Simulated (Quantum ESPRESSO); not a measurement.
**BN [001], zinc blende: the electronic dielectric constant against strain along c**

How does ε∞, from linear response (ph.x, fixed occupations, ions clamped), follow the strain along c?

Calculated with Quantum ESPRESSO 7.5, PBEsol, GBRV 1.5 ultrasoft potentials, cutoff 680 eV, Fermi–Dirac smearing 0.02 eV, k-mesh 11×11×8, no spin polarisation, no spin-orbit coupling.

| strain along c (%) | V (Å³/atom) | ε_xx | ε_yy | ε_zz | mean | gap (eV) |
| --- | --- | --- | --- | --- | --- | --- |
| −3 | 5.760 | 4.667 | 4.667 | 4.504 | 4.613 | 3.659 |
| −2 | 5.794 | 4.650 | 4.650 | 4.541 | 4.614 | 3.871 |
| −1 | 5.829 | 4.636 | 4.636 | 4.580 | 4.617 | 4.082 |
| 0 | 5.865 | 4.623 | 4.623 | 4.622 | 4.622 | 4.292 |
| 2 | 5.941 | 4.601 | 4.601 | 4.713 | 4.639 | 4.069 |
| 3 | 5.980 | 4.593 | 4.593 | 4.762 | 4.649 | 3.962 |

**Question.** Give the mean ε∞ and the long-wavelength refractive index at x = 1, a row left out above (x is the first column).

Least squares with ε = e0 + e1 x + e2 x² gives e0 = 4.6222, e1 = 0.0060821 and e2 = 0.0009893. At x = 1 this is 4.629, so n = √ε = 2.152 as an average over directions. The run itself gives 4.630, so the estimate misses by 0.001, a rounding's worth.

Along the table the mean ε∞ doesn't follow the smallest gap simply. Semilocal functionals tend to give ε∞ too large, the k-mesh wasn't converged for it (a zone-centred mesh of this size overestimates it where the gap is small), and polar lattice vibrations add to the static constant, which isn't calculated here.

Wall times in the study that this comes from, which may hold more runs than are used here (Quantum ESPRESSO's pw.x, PBEsol, BN, cutoff 680.3 eV), all on 4 MPI ranks of Arm Neoverse N1, shared host:

| run | atoms | k-mesh | runs | wall time |
| --- | --- | --- | --- | --- |
| cell relaxation | 2 | 13×13×13 | 1 | 6.6 s |
| cell relaxation, bands at fixed density and linear response | 4 | 11×11×8 | 7 | 67 to 81 s each |
